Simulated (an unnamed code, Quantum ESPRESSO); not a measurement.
# Quantum ESPRESSO and the unnamed code on the carriers of Ba2SO (invented, CuAu-ordered zincblende type), part 4 of 5

How far can the band-edge numbers of Ba2SO (invented, CuAu-ordered zincblende type) be trusted? Compute them twice, with different programs.

Quantum ESPRESSO 7.5 and the unnamed code; DFT PBE, scalar-relativistic, plane waves, GBRV ultrasoft pseudopotentials (the session's first sound run).

So far, bulk modulus (GPa): step 6 (deformation potentials, Quantum ESPRESSO) 36.5.

## Step 7: Zone-centre phonons and dielectric response, Quantum ESPRESSO

Polar scattering is set by the two dielectric constants and the longitudinal optical modes, which linear response at the zone centre gives.

This step: DFT PBE, scalar-relativistic, plane waves, GBRV ultrasoft pseudopotentials (Quantum ESPRESSO 7.5).

File ph.in:

```
phonons
&inputph
   prefix = 'x'
   outdir = './tmp'
   fildyn = 'g.dyn'
   tr2_ph = 1.0d-16
   epsil = .true.
/
0.000000000 0.000000000 0.000000000
```

File scf.in:

```
&control
   calculation = 'scf'
   prefix = 'x'
   outdir = './tmp'
   pseudo_dir = './pseudo'
   tprnfor = .true.
   tstress = .true.
/
&system
   ibrav = 0
   nat = 4
   ntyp = 3
   ecutwfc = 45.0
   ecutrho = 270.0
   occupations = 'fixed'
   nbnd = 18
/
&electrons
   conv_thr = 1.0d-12
   mixing_beta = 0.7
   electron_maxstep = 100
/
ATOMIC_SPECIES
 O      15.9990  O.upf
 S      32.0600  S.upf
 Ba    137.3270  Ba.upf
CELL_PARAMETERS angstrom
     4.584309580    0.000000000    0.000000000
     0.000000000    4.584309580    0.000000000
     0.000000000    0.000000000    6.472043862
ATOMIC_POSITIONS crystal
 O      0.000000000   0.000000000   0.000000000
 S      0.500000000   0.500000000   0.500000000
 Ba     0.000000000   0.500000000   0.201868694
 Ba     0.500000000   0.000000000   0.798131306
K_POINTS automatic
 6 6 4 0 0 0
```

The run is started by

```bash
$ OMP_NUM_THREADS=1 mpirun -n 4 ph.x -nk 4 -in ph.in > ph.out
```

What it wrote:

```text
[banner, memory and clock lines left out]
Program PHONON v.7.5

     ./tmp/x.save/

     IMPORTANT: XC functional enforced from input :
     Exchange-correlation= PBE
                           (   1   4   3   4   0   0   0)
     Any further DFT definition will be discarded
     Please, verify this is what you really want

     G-vector sticks info

     Check: negative core charge=   -0.000001

     negative rho (up, down):  1.697E-01 0.000E+00
     Reading collected, re-writing distributed wavefunctions in ./tmp/

     Number and degeneracy of irreps per q-point
       N         xq(1)         xq(2)         xq(3)   N irreps
       1   0.000000000   0.000000000   0.000000000       8
        1   1   1   1   2   2   2   2

     Calculation of q =    0.0000000   0.0000000   0.0000000

     phonons

     bravais-lattice index     =            0
     lattice parameter (alat)  =       8.6631  a.u.
     unit-cell volume          =     917.8800 (a.u.)^3
     number of atoms/cell      =            4
     number of atomic types    =            3
     kinetic-energy cut-off    =      45.0000  Ry
     charge density cut-off    =     270.0000  Ry
     convergence threshold     =      1.0E-16
     beta                      =       0.7000
     number of iterations used =            4
     Exchange-correlation= PBE
                           (   1   4   3   4   0   0   0)

     celldm(1)=    8.66309  celldm(2)=    0.00000  celldm(3)=    0.00000
     celldm(4)=    0.00000  celldm(5)=    0.00000  celldm(6)=    0.00000

     crystal axes: (cart. coord. in units of alat)
               a(1) = (  1.0000  0.0000  0.0000 )
               a(2) = (  0.0000  1.0000  0.0000 )
               a(3) = (  0.0000  0.0000  1.4118 )

     reciprocal axes: (cart. coord. in units 2 pi/alat)
               b(1) = (  1.0000  0.0000  0.0000 )
               b(2) = (  0.0000  1.0000  0.0000 )
               b(3) = (  0.0000  0.0000  0.7083 )

     Atoms inside the unit cell:

     Cartesian axes

     site n.  atom      mass           positions (alat units)
        1  O      15.9990   tau(    1) = (    0.00000    0.00000    0.00000  )
        2  S      32.0600   tau(    2) = (    0.50000    0.50000    0.70589  )
        3  Ba    137.3270   tau(    3) = (    0.00000    0.50000    0.28499  )
        4  Ba    137.3270   tau(    4) = (    0.50000    0.00000    1.12679  )

     Computing dynamical matrix for
                    q = (   0.0000000   0.0000000   0.0000000 )

      9 Sym.Ops. (with q -> -q+G )

     G cutoff =  513.2744  (  68759 G-vectors)     FFT grid: ( 45, 45, 64)
     G cutoff =  342.1830  (  37465 G-vectors)  smooth grid: ( 40, 40, 54)
     number of k points=    30
                       cart. coord. in units 2pi/alat
        k(    1) = (   0.0000000   0.0000000   0.0000000), wk =   0.0138889
        k(    2) = (   0.0000000   0.0000000   0.1770812), wk =   0.0277778
        k(    3) = (   0.0000000   0.0000000  -0.3541624), wk =   0.0138889
        k(    4) = (   0.0000000   0.1666667   0.0000000), wk =   0.0555556
        k(    5) = (   0.0000000   0.1666667   0.1770812), wk =   0.1111111
        k(    6) = (   0.0000000   0.1666667  -0.3541624), wk =   0.0555556
        k(    7) = (   0.0000000   0.3333333   0.0000000), wk =   0.0555556
        k(    8) = (   0.0000000   0.3333333   0.1770812), wk =   0.1111111
        k(    9) = (   0.0000000   0.3333333  -0.3541624), wk =   0.0555556
        k(   10) = (   0.0000000  -0.5000000   0.0000000), wk =   0.0277778
        k(   11) = (   0.0000000  -0.5000000   0.1770812), wk =   0.0555556
        k(   12) = (   0.0000000  -0.5000000  -0.3541624), wk =   0.0277778
        k(   13) = (   0.1666667   0.1666667   0.0000000), wk =   0.0555556
        k(   14) = (   0.1666667   0.1666667   0.1770812), wk =   0.1111111
        k(   15) = (   0.1666667   0.1666667  -0.3541624), wk =   0.0555556
        k(   16) = (   0.1666667   0.3333333   0.0000000), wk =   0.1111111
[...]
k(   23) = (   0.3333333   0.3333333   0.1770812), wk =   0.1111111
        k(   24) = (   0.3333333   0.3333333  -0.3541624), wk =   0.0555556
        k(   25) = (   0.3333333  -0.5000000   0.0000000), wk =   0.0555556
        k(   26) = (   0.3333333  -0.5000000   0.1770812), wk =   0.1111111
        k(   27) = (   0.3333333  -0.5000000  -0.3541624), wk =   0.0555556
        k(   28) = (  -0.5000000  -0.5000000   0.0000000), wk =   0.0138889
        k(   29) = (  -0.5000000  -0.5000000   0.1770812), wk =   0.0277778
        k(   30) = (  -0.5000000  -0.5000000  -0.3541624), wk =   0.0138889

     PseudoPot. # 1 for O  read from file:
     ./pseudo/O.upf
     Pseudo is Ultrasoft + core correction, Zval =  6.0
     Using radial grid of  737 points,  5 beta functions with:
                l(1) =   0
                l(2) =   0
                l(3) =   1
                l(4) =   1
                l(5) =   2
     Q(r) pseudized with  8 coefficients,  rinner =    0.900   0.900   0.900
                                                       0.900   0.900

     PseudoPot. # 2 for S  read from file:
     ./pseudo/S.upf
     Pseudo is Ultrasoft + core correction, Zval =  6.0
     Using radial grid of  907 points,  6 beta functions with:
                l(1) =   0
                l(2) =   0
                l(3) =   1
                l(4) =   1
                l(5) =   2
                l(6) =   2
     Q(r) pseudized with  8 coefficients,  rinner =    1.300   1.300   1.300
                                                       1.300   1.300

     PseudoPot. # 3 for Ba read from file:
     ./pseudo/Ba.upf
     Pseudo is Ultrasoft + core correction, Zval = 10.0
     Using radial grid of  907 points,  7 beta functions with:
                l(1) =   0
                l(2) =   0
                l(3) =   1
                l(4) =   1
                l(5) =   2
                l(6) =   2
                l(7) =   3
     Q(r) pseudized with  6 coefficients,  rinner =    1.700   1.700   1.700
                                                       1.700   1.700   1.700
                                                       1.700

     Mode symmetry, D_2d (-42m) point group:

     Electric field:
     Dielectric constant
     Born effective charges as d Force / d E

     Atomic displacements:
     There are    8 irreducible representations

     Representation     1      1 modes -  To be done

     Representation     2      1 modes -  To be done

     Representation     3      1 modes -  To be done

     Representation     4      1 modes -  To be done

     Representation     5      2 modes -  To be done

     Representation     6      2 modes -  To be done

     Representation     7      2 modes -  To be done

[...]
Ex  (        2.04592        0.00000        0.00000 )
      Ey  (       -0.00000        2.54149        0.00000 )
      Ez  (        0.00000        0.00000        2.37490 )
           atom    4  Ba    Mean Z*:        2.32077
      Ex  (        2.54149       -0.00000        0.00000 )
      Ey  (        0.00000        2.04592        0.00000 )
      Ez  (        0.00000        0.00000        2.37490 )

          Effective charges Sum: Mean:       -0.00271
             -0.00298        0.00000        0.00000
              0.00000       -0.00298        0.00000
              0.00000        0.00000       -0.00218

          Effective charges (d Force / dE) in cartesian axis with asr applied:
           atom    1  O     Mean Z*:       -2.42478
      E*x (       -2.50826       -0.00000        0.00000 )
      E*y (       -0.00000       -2.50826        0.00000 )
      E*z (        0.00000        0.00000       -2.25781 )
           atom    2  S     Mean Z*:       -2.21812
      E*x (       -2.08063        0.00000        0.00000 )
      E*y (        0.00000       -2.08063        0.00000 )
      E*z (        0.00000        0.00000       -2.49309 )
           atom    3  Ba    Mean Z*:        2.32145
      E*x (        2.04667       -0.00000        0.00000 )
      E*y (       -0.00000        2.54223        0.00000 )
      E*z (        0.00000        0.00000        2.37545 )
           atom    4  Ba    Mean Z*:        2.32145
      E*x (        2.54223       -0.00000        0.00000 )
      E*y (       -0.00000        2.04667        0.00000 )
      E*z (        0.00000        0.00000        2.37545 )

     Representation #   1 mode #   1

     Self-consistent Calculation

      thresh= 1.000E-02 alpha_mix =  0.700 |ddv_scf|^2 =  6.794E-06

      thresh= 2.607E-04 alpha_mix =  0.700 |ddv_scf|^2 =  1.037E-05

      thresh= 3.220E-04 alpha_mix =  0.700 |ddv_scf|^2 =  9.094E-07

      thresh= 9.536E-05 alpha_mix =  0.700 |ddv_scf|^2 =  2.210E-08

      thresh= 1.487E-05 alpha_mix =  0.700 |ddv_scf|^2 =  5.698E-10

      thresh= 2.387E-06 alpha_mix =  0.700 |ddv_scf|^2 =  4.149E-11

[...]
End of self-consistent calculation

     Convergence has been achieved

     Representation #   2 mode #   2

     Self-consistent Calculation

[...]
End of self-consistent calculation

     Convergence has been achieved

     Representation #   3 mode #   3

     Self-consistent Calculation

[...]
End of self-consistent calculation

     Convergence has been achieved

     Representation #   4 mode #   4

     Self-consistent Calculation

[...]
End of self-consistent calculation

     Convergence has been achieved

     Representation #   5 modes #   5   6

     Self-consistent Calculation

[...]
End of self-consistent calculation

     Convergence has been achieved

     Representation #   6 modes #   7   8

     Self-consistent Calculation

[...]
End of self-consistent calculation

     Convergence has been achieved

     Representation #   7 modes #   9  10

     Self-consistent Calculation

[...]
End of self-consistent calculation

     Convergence has been achieved

     Representation #   8 modes #  11  12

     Self-consistent Calculation

      thresh= 1.000E-02 alpha_mix =  0.700 |ddv_scf|^2 =  3.685E-07

      thresh= 6.071E-05 alpha_mix =  0.700 |ddv_scf|^2 =  4.572E-08

      thresh= 2.138E-05 alpha_mix =  0.700 |ddv_scf|^2 =  8.834E-10

      thresh= 2.972E-06 alpha_mix =  0.700 |ddv_scf|^2 =  2.251E-11

      thresh= 4.745E-07 alpha_mix =  0.700 |ddv_scf|^2 =  9.358E-13

      thresh= 9.674E-08 alpha_mix =  0.700 |ddv_scf|^2 =  6.470E-15

      thresh= 8.044E-09 alpha_mix =  0.700 |ddv_scf|^2 =  4.741E-16

      thresh= 2.177E-09 alpha_mix =  0.700 |ddv_scf|^2 =  3.687E-17

     End of self-consistent calculation

     Convergence has been achieved

     Number of q in the star =    1
     List of q in the star:
          1   0.000000000   0.000000000   0.000000000

          Dielectric constant in cartesian axis

          (       3.873798321      -0.000000000       0.000000000 )
          (       0.000000000       3.873798321       0.000000000 )
          (       0.000000000       0.000000000       4.062168502 )

          Effective charges (d Force / dE) in cartesian axis without acoustic sum rule applied (asr)

           atom    1  O     Mean Z*:       -2.42546
      Ex  (       -2.50901       -0.00000        0.00000 )
      Ey  (       -0.00000       -2.50901        0.00000 )
      Ez  (        0.00000        0.00000       -2.25835 )
           atom    2  S     Mean Z*:       -2.21880
      Ex  (       -2.08138        0.00000        0.00000 )
      Ey  (        0.00000       -2.08138        0.00000 )
      Ez  (        0.00000        0.00000       -2.49364 )
           atom    3  Ba    Mean Z*:        2.32077
      Ex  (        2.04592        0.00000        0.00000 )
      Ey  (       -0.00000        2.54149        0.00000 )
      Ez  (        0.00000        0.00000        2.37490 )
           atom    4  Ba    Mean Z*:        2.32077
      Ex  (        2.54149       -0.00000        0.00000 )
      Ey  (        0.00000        2.04592        0.00000 )
      Ez  (        0.00000        0.00000        2.37490 )

          Effective charges Sum: Mean:       -0.00271
             -0.00298        0.00000        0.00000
              0.00000       -0.00298        0.00000
              0.00000        0.00000       -0.00218

          Effective charges (d Force / dE) in cartesian axis with asr applied:
           atom    1  O     Mean Z*:       -2.42478
      E*x (       -2.50826       -0.00000        0.00000 )
      E*y (       -0.00000       -2.50826        0.00000 )
      E*z (        0.00000        0.00000       -2.25781 )
           atom    2  S     Mean Z*:       -2.21812
      E*x (       -2.08063        0.00000        0.00000 )
      E*y (        0.00000       -2.08063        0.00000 )
      E*z (        0.00000        0.00000       -2.49309 )
           atom    3  Ba    Mean Z*:        2.32145
      E*x (        2.04667       -0.00000        0.00000 )
      E*y (       -0.00000        2.54223        0.00000 )
      E*z (        0.00000        0.00000        2.37545 )
           atom    4  Ba    Mean Z*:        2.32145
      E*x (        2.54223       -0.00000        0.00000 )
      E*y (       -0.00000        2.04667        0.00000 )
      E*z (        0.00000        0.00000        2.37545 )

     Diagonalizing the dynamical matrix

     q = (    0.000000000   0.000000000   0.000000000 )

 **************************************************************************
     freq (    1) =      -0.176402 [THz] =      -5.884140 [cm-1]
     freq (    2) =      -0.110216 [THz] =      -3.676424 [cm-1]
     freq (    3) =      -0.110216 [THz] =      -3.676424 [cm-1]
     freq (    4) =       2.055996 [THz] =      68.580650 [cm-1]
     freq (    5) =       2.055996 [THz] =      68.580650 [cm-1]
     freq (    6) =       3.735634 [THz] =     124.607327 [cm-1]
     freq (    7) =       5.415229 [THz] =     180.632582 [cm-1]
     freq (    8) =       5.415229 [THz] =     180.632582 [cm-1]
     freq (    9) =       6.240262 [THz] =     208.152740 [cm-1]
     freq (   10) =       6.240262 [THz] =     208.152740 [cm-1]
     freq (   11) =       6.353960 [THz] =     211.945277 [cm-1]
     freq (   12) =       9.006256 [THz] =     300.416374 [cm-1]
 **************************************************************************

     Mode symmetry, D_2d (-42m) point group:

     freq (   1-   1) =         -5.9  [cm-1]   --> B_2  X_3  W_2   I+R
     freq (   2-   3) =         -3.7  [cm-1]   --> E    X_5  W_3   I+R
     freq (   4-   5) =         68.6  [cm-1]   --> E    X_5  W_3   I+R
     freq (   6-   6) =        124.6  [cm-1]   --> A_1  X_1  W_1   R
     freq (   7-   8) =        180.6  [cm-1]   --> E    X_5  W_3   I+R
     freq (   9-  10) =        208.2  [cm-1]   --> E    X_5  W_3   I+R
     freq (  11-  11) =        211.9  [cm-1]   --> B_2  X_3  W_2   I+R
     freq (  12-  12) =        300.4  [cm-1]   --> B_2  X_3  W_2   I+R
```

ε∞:

```
3.87 0.00 0.00
0.00 3.87 0.00
0.00 0.00 4.06
```

Born charge (rows field, columns displacement), before the sum rule (e), principal values of the symmetric part by kind of site:

| atom | atoms with these values | low | middle | high | mean |
| --- | --- | --- | --- | --- | --- |
| O1 | 1 | -2.51 | -2.51 | -2.26 | -2.43 |
| S2 | 1 | -2.49 | -2.08 | -2.08 | -2.22 |
| Ba3 | 2 | 2.05 | 2.37 | 2.54 | 2.32 |

In full for Ba3:

```
2.05 0.00 0.00
0.00 2.54 0.00
0.00 0.00 2.37
```

Normalised displacements of the dynamical-matrix file; no sum rule. The modes at Γ (shares of kinetic energy by element, %) (negative means imaginary):

```
mode  frequency (cm⁻¹)         symmetry  O %  S %  Ba %
   1              -5.9  B_2 X_3 W_2 I+R    5   10    85
   2              -3.7    E X_5 W_3 I+R    5   10    85
   3              -3.7    E X_5 W_3 I+R    5   10    85
   4              68.6    E X_5 W_3 I+R    2   13    85
   5              68.6    E X_5 W_3 I+R    2   13    85
   6             124.6    A_1 X_1 W_1 R    0    0   100
   7             180.6    E X_5 W_3 I+R   22   60    18
   8             180.6    E X_5 W_3 I+R   22   60    18
   9             208.2    E X_5 W_3 I+R   70   17    12
  10             208.2    E X_5 W_3 I+R   70   17    12
  11             211.9  B_2 X_3 W_2 I+R   11   75    14
  12             300.4  B_2 X_3 W_2 I+R   84   16     1
```

Displacements in mode 4 (68.6 cm⁻¹), the largest set to 1:
```
O1  -0.06 -0.62  0.00
S2   0.09  1.00  0.00
Ba3  0.07 -0.97  0.00
Ba4 -0.09  0.80  0.00
```

Displacements in mode 12 (300.4 cm⁻¹), the largest set to 1:
```
O1   0.00  0.00 -1.00
S2   0.00  0.00  0.30
Ba3  0.00  0.00  0.02
Ba4  0.00  0.00  0.02
```

The principal values of the ε∞ are 3.87, 3.87 and 4.06. Mean Born charge (rows field, columns displacement), before the sum rule: O1 -2.43, S2 -2.22, Ba3 2.32 e.

(Continued in part 5 of 5.)

[Launcher and loader lines and one remark on files are left out of these logs.]

[Logs are printed without paths, hosts, clocks, repeated set-up lines and the standing remarks that a program may print on its own settings, such as how far it seeks lower states.]

[Hosts, paths, dates, database ids (printed as entryN), source tags and the programs' standing remarks are cut or masked in the printed files.]
